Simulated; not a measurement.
# I(V) of Ir(100) / 4.5 Å / 2 layers Rh(100) / 4.5 Å / Ir(100), part 2 of 2

Aim: the current through Ir(100) / 4.5 Å / 2 layers Rh(100) / 4.5 Å / Ir(100) against voltage, with the density solved under bias.

unnamed code; plane-wave DFT, PBE, PAW files; density and current solved under bias between two reservoirs (Landauer), atoms on ideal sites; PAW set soft_1.

So far. Step 2 (With a voltage probe of 50 meV): The biased cycles converged, and the potential of a lead differs from one period to the next by at most 27 meV, within some hundredths of an eV as wanted.

**3. Coherent transport alone**

The probe is taken away, which leaves coherent transport: elastic scattering and the film's resonances stay, the loss of phase and energy in the film goes, and states bound in the film are filled by rule, by the side they lie on.

Contents of input.yaml:

```yaml
crystal:
  lattice:
    - [2.7148657757, 0.0, 0.0]
    - [0.0, 2.7148657757, 0.0]
    - [0.0, 0.0, 70.9385631807]
  atoms:
    - { symbol: Ir, position: [0.0, 0.0, 0.0986769352] }
    - { symbol: Ir, position: [0.5, 0.5, 0.1257383798] }
    - { symbol: Ir, position: [0.0, 0.0, 0.1527998244] }
    - { symbol: Ir, position: [0.5, 0.5, 0.1798612691] }
    - { symbol: Ir, position: [0.0, 0.0, 0.2069227137] }
    - { symbol: Ir, position: [0.5, 0.5, 0.2339841583] }
    - { symbol: Ir, position: [0.0, 0.0, 0.261045603] }
    - { symbol: Ir, position: [0.5, 0.5, 0.2881070476] }
    - { symbol: Ir, position: [0.0, 0.0, 0.3151684922] }
    - { symbol: Ir, position: [0.5, 0.5, 0.3422299369] }
    - { symbol: Ir, position: [0.0, 0.0, 0.3692913815] }
    - { symbol: Ir, position: [0.5, 0.5, 0.3963528262] }
    - { symbol: Ir, position: [0.0, 0.0, 0.4234142708] }
    - { symbol: Rh, position: [0.5, 0.5, 0.4868494434] }
    - { symbol: Rh, position: [0.0, 0.0, 0.5131505566] }
    - { symbol: Ir, position: [0.0, 0.0, 0.5765857292] }
    - { symbol: Ir, position: [0.5, 0.5, 0.6036471738] }
    - { symbol: Ir, position: [0.0, 0.0, 0.6307086185] }
    - { symbol: Ir, position: [0.5, 0.5, 0.6577700631] }
    - { symbol: Ir, position: [0.0, 0.0, 0.6848315078] }
    - { symbol: Ir, position: [0.5, 0.5, 0.7118929524] }
    - { symbol: Ir, position: [0.0, 0.0, 0.738954397] }
    - { symbol: Ir, position: [0.5, 0.5, 0.7660158417] }
    - { symbol: Ir, position: [0.0, 0.0, 0.7930772863] }
    - { symbol: Ir, position: [0.5, 0.5, 0.8201387309] }
    - { symbol: Ir, position: [0.0, 0.0, 0.8472001756] }
    - { symbol: Ir, position: [0.5, 0.5, 0.8742616202] }
    - { symbol: Ir, position: [0.0, 0.0, 0.9013230648] }
kpoints:
  mp_grid: { grid: [7, 7, 1] }
hamiltonian:
  xc: pbe
  pseudopotentials: { kind: paw, paw: { folder: soft_1 } }
scf:
  occupations: { method: fermi_dirac, width: 0.1 }
  max_iter: 80
output:
  current_voltage:
    leads: [[5, 7], [20, 22]]
    bias: [0.5]
    kmesh: [14, 14]
    de: 0.036
    electrode_ends: [12, 15]
  write_potential: true
  write_density: true
  volumetric_format: npy
```

Launch:

```
> dft run input.yaml --threads 4 --pin off --max-ram 15360MiB --backend cpu --events-out ev --progress --plain --runs-dir out
```

Numbers of over 12 decimals in the logs are rounded to 6 here.

The log of the run:

```text
[...]
Crystal: 28 atoms, lattice volume = 522.852 Å³
Basis set: ecut = 420 eV, 10393 PW (Γ)
Bands: 286, of which v1, the nominal top of the filled ones, is band 238 counted from 1 (237 counted from 0)
Symmetry: 8 space group operations
[...]
k-points: 10 of 49
[...]
SCF iter   1: F=—  HF=-323161.496446 eV  |F-HF|=—  |Δ(HF+E_count)|=         —  Δρ=6.83e-2  dr2=6.04e2  ethr=3.10e-3  ⟨swp⟩=7.0  Hψ=10992  notcnv=0  defer=51
[...]
SCF iter  11: F=-323157.095038 eV  HF=-323157.095038 eV  |F-HF|=2.47e-8  |Δ(HF+E_count)|=   3.63e-8  Δρ=2.00e-6  dr2=3.82e-8  ethr=2.10e-11  ⟨swp⟩=10.7  Hψ=10982  notcnv=0
SCF 1 converged in 11 iterations: F = -323157.095038 eV  dr2 = 3.82e-8
[...]
bias +0 V, iteration  1: dr2 6.90e-2 eV, mean Fermi level 17.9474 eV
bias +0 V, iteration  2: dr2 4.52e-3 eV, mean Fermi level 17.9512 eV
bias +0 V, iteration  3: dr2 4.13e-4 eV, mean Fermi level 17.9496 eV
bias +0 V, iteration  4: dr2 3.79e-5 eV, mean Fermi level 17.9500 eV
bias +0 V, iteration  5: dr2 7.31e-6 eV, mean Fermi level 17.9503 eV
bias +0 V, iteration  6: dr2 2.21e-7 eV, mean Fermi level 17.9503 eV
bias +0 V, iteration  7: dr2 3.41e-8 eV, mean Fermi level 17.9503 eV
bias +0.5 V, iteration  1: dr2 8.14e2 eV, mean Fermi level 17.9683 eV
bias +0.5 V, iteration  2: dr2 9.73e1 eV, mean Fermi level 17.9674 eV
bias +0.5 V, iteration  3: dr2 3.21e0 eV, mean Fermi level 17.9641 eV
bias +0.5 V, iteration  4: dr2 4.05e-1 eV, mean Fermi level 17.9636 eV
bias +0.5 V, iteration  5: dr2 9.36e-2 eV, mean Fermi level 17.9611 eV
bias +0.5 V, iteration  6: dr2 2.12e-2 eV, mean Fermi level 17.9617 eV
bias +0.5 V, iteration  7: dr2 7.37e-4 eV, mean Fermi level 17.9622 eV
bias +0.5 V, iteration  8: dr2 4.85e-5 eV, mean Fermi level 17.9621 eV
bias +0.5 V, iteration  9: dr2 8.48e-6 eV, mean Fermi level 17.9621 eV
bias +0.5 V, iteration 10: dr2 3.19e-7 eV, mean Fermi level 17.9621 eV
bias +0.5 V, iteration 11: dr2 1.54e-7 eV, mean Fermi level 17.9621 eV
bias +0.5 V, iteration 12: dr2 6.69e-8 eV, mean Fermi level 17.9621 eV
transmission: 191 of 1908 steps passed
transmission: 385 of 1908 steps passed
[...]
transmission: 1908 of 1908 steps passed
[...]
SCF converged after 11 iterations
Free energy (F): -323157.095038 eV
[...]
Internal energy: -323156.212195 eV  (E = F + TS)
E sigma→0 (E₀):  -323156.653617 eV
Entropy (-TS):   -0.882843 eV (-31.530 meV/atom)
Fermi energy:    17.948397 eV
[...]
--- Band table (eV; the first three rows and the last of 10) ---
  k-point 0: bands = [... 234 lower, 17.5710, 17.5940, 17.5940, 17.5941, 17.5941, 17.6396, 17.6397, 17.7515, ... 44 higher]
  k-point 1: bands = [... 234 lower, 17.1057, 17.1058, 17.1151, 17.1896, 17.1896, 17.3175, 17.4882, 17.5215, ... 44 higher]
  k-point 2: bands = [... 234 lower, 17.3615, 17.3728, 17.4236, 17.4516, 17.4773, 17.4773, 17.5224, 17.5262, ... 44 higher]
  k-point 9: bands = [... 234 lower, 18.9469, 18.9548, 18.9549, 18.9625, 18.9627, 18.9790, 18.9790, 19.0118, ... 44 higher]
--- Current–voltage curve ---
[...]
electrodes : end at 30.04 and 40.90 Å
  density    : 317 bands, filled at a thermal energy of 1.000e-1 eV; current at 300 K
[...]
At 0 V the conductance is 1.3896e-5 S, 1.8854e14 S/m².
  At 0.5 V, more electrons lie in bound states, which couple to no lead and are filled by their side, than have moved since 0 V: before a thin film that holds them the field can be low. See output.current_voltage.electrode_ends.
```

It took 10 min on 4 threads of Arm Neoverse V1, shared host; peak memory 3.8 GiB; 35 min of CPU time.

Numbers from this step:

```
conductance at 0 V                        : 1.89e14 S/m²
conductance at 0 V per cell               : 0.1793 G₀
current at 0.5 V                          : 3.74e-6 A
voltage drop at 0.5 V                     : 0.4800 V
I/V at the lowest positive bias, per cell : 0.09656 G₀
```

Cell area 7.370 Å². The current through one cell, I by bias:

| bias (V) | current through one cell, I (μA) |
| --- | --- |
| 0.000 | 0 |
| 0.500 | 3.74 |

Curves for up to five of the biases; the window between the two Fermi levels is ±V/2. Transmission per spin, zone mean against energy, zero at the mean Fermi level; read off at these points:

| energy (eV) | 0 V | 0.5 V |
| --- | --- | --- |
| -0.540 | - | 0.137 |
| -0.504 | - | 0.167 |
| -0.432 | - | 0.165 |
| -0.396 | - | 0.195 |
| -0.324 | - | 0.155 |
| -0.288 | 0.189 | 0.173 |
| -0.252 | 0.207 | 0.177 |
| -0.216 | 0.168 | 0.148 |
| -0.180 | 0.179 | 0.143 |
| -0.144 | 0.221 | 0.155 |
| -0.108 | 0.271 | 0.107 |
| -0.072 | 0.153 | 0.0944 |
| -0.036 | 0.180 | 0.113 |
| 0.000 | 0.203 | 0.107 |
| 0.036 | 0.146 | 0.0726 |
| 0.072 | 0.158 | 0.0853 |
| 0.144 | 0.121 | 0.0395 |
| 0.180 | 0.0746 | 0.0423 |
| 0.216 | 0.0718 | 0.0414 |
| 0.288 | 0.0451 | 0.109 |
| 0.324 | - | 0.0879 |
| 0.396 | - | 0.0997 |
| 0.432 | - | 0.0674 |
| 0.504 | - | 0.101 |
| 0.540 | - | 0.102 |

The open channels of the leads at 0 V, zone mean by energy, zero at the Fermi level:

| energy (eV) | channels left | channels right |
| --- | --- | --- |
| -0.288 | 1.94 | 1.94 |
| -0.252 | 2.02 | 2.02 |
| -0.216 | 2.02 | 2.02 |
| -0.180 | 2.02 | 2.02 |
| -0.144 | 2.04 | 2.04 |
| -0.108 | 1.96 | 1.96 |
| -0.072 | 2.04 | 2.04 |
| -0.036 | 2 | 2 |
| 0.000 | 1.86 | 1.86 |
| 0.036 | 1.90 | 1.90 |
| 0.072 | 1.90 | 1.90 |
| 0.108 | 1.88 | 1.88 |
| 0.144 | 1.86 | 1.86 |
| 0.180 | 1.86 | 1.86 |
| 0.216 | 1.94 | 1.94 |
| 0.252 | 1.94 | 1.94 |
| 0.288 | 1.98 | 1.98 |

Table of Hartree potential energy less that at 0 V, planar mean, 0.5 V by z:

| z (Å) | Hartree potential energy less that at 0 V, planar mean, 0.5 V (eV) |
| --- | --- |
| 0.0 | 0.0115 |
| 2.5 | 0.128 |
| 5.0 | 0.239 |
| 7.5 | 0.261 |
| 10.0 | 0.261 |
| 12.5 | 0.260 |
| 15.0 | 0.258 |
| 17.5 | 0.254 |
| 20.0 | 0.253 |
| 22.5 | 0.253 |
| 25.0 | 0.248 |
| 27.5 | 0.245 |
| 30.0 | 0.245 |
| 32.5 | 0.0438 |
| 35.0 | -0.139 |
| 37.5 | -0.114 |
| 40.0 | -0.222 |
| 42.5 | -0.228 |
| 45.0 | -0.229 |
| 47.5 | -0.227 |
| 50.0 | -0.227 |
| 52.5 | -0.231 |
| 55.0 | -0.232 |
| 57.5 | -0.234 |
| 60.0 | -0.237 |
| 62.5 | -0.238 |
| 65.0 | -0.237 |
| 67.5 | -0.149 |
| 70.0 | -0.0324 |

The conductance at 0 V is 1.9e14 S/m², 7.5 % over the 1.8e14 S/m² of the last finished run.

**4. What came out**

- conductance at 0 V, with the probe: 1.8e14 S/m²
- current density at 0.5 V, with the probe: 6.74e13 A/m²
- voltage drop at 0.5 V, with the probe: 0.472 V

In words: With the voltage probe the junction passes 6.7e13 A/m² at 0.5 V and has a conductance of 1.8e14 S/m² at 0 V. With 0.17 G0 per surface cell the junction lies between tunnelling and contact. 94.4 % of the bias falls between the cuts in the two leads at 0.5 V, the rest at the reservoirs. The conductance at 0 V is 1.3 times I/V at 0.5 V: with the probe the transmission lists the coherent part alone, so this isn't traced here. On every other k-point the current with the probe differs by up to 20 % (at 0.5 V), so the mesh isn't converged. On every other k-point the current without the probe differs by up to 10 % (at 0.5 V), so the mesh isn't converged. With the voltage probe the current at 0.5 V is 1.33 times that of coherent transport alone; a probe lets electrons enter the film and leave at another wavevector and energy, and it also changes the film's filling under bias. Spin-orbit coupling is left out, which matters for Ir. Rh(100) is stretched by 0.95 % in plane to fit Ir(100), at its own atomic volume.

[Logs are printed without paths, hosts, clocks, repeated set-up lines and the standing remarks that a program may print on its own settings, such as how far it seeks lower states.]

[Hosts, paths, dates, database ids (printed as entryN), source tags and the programs' standing remarks are cut or masked in the printed files.]
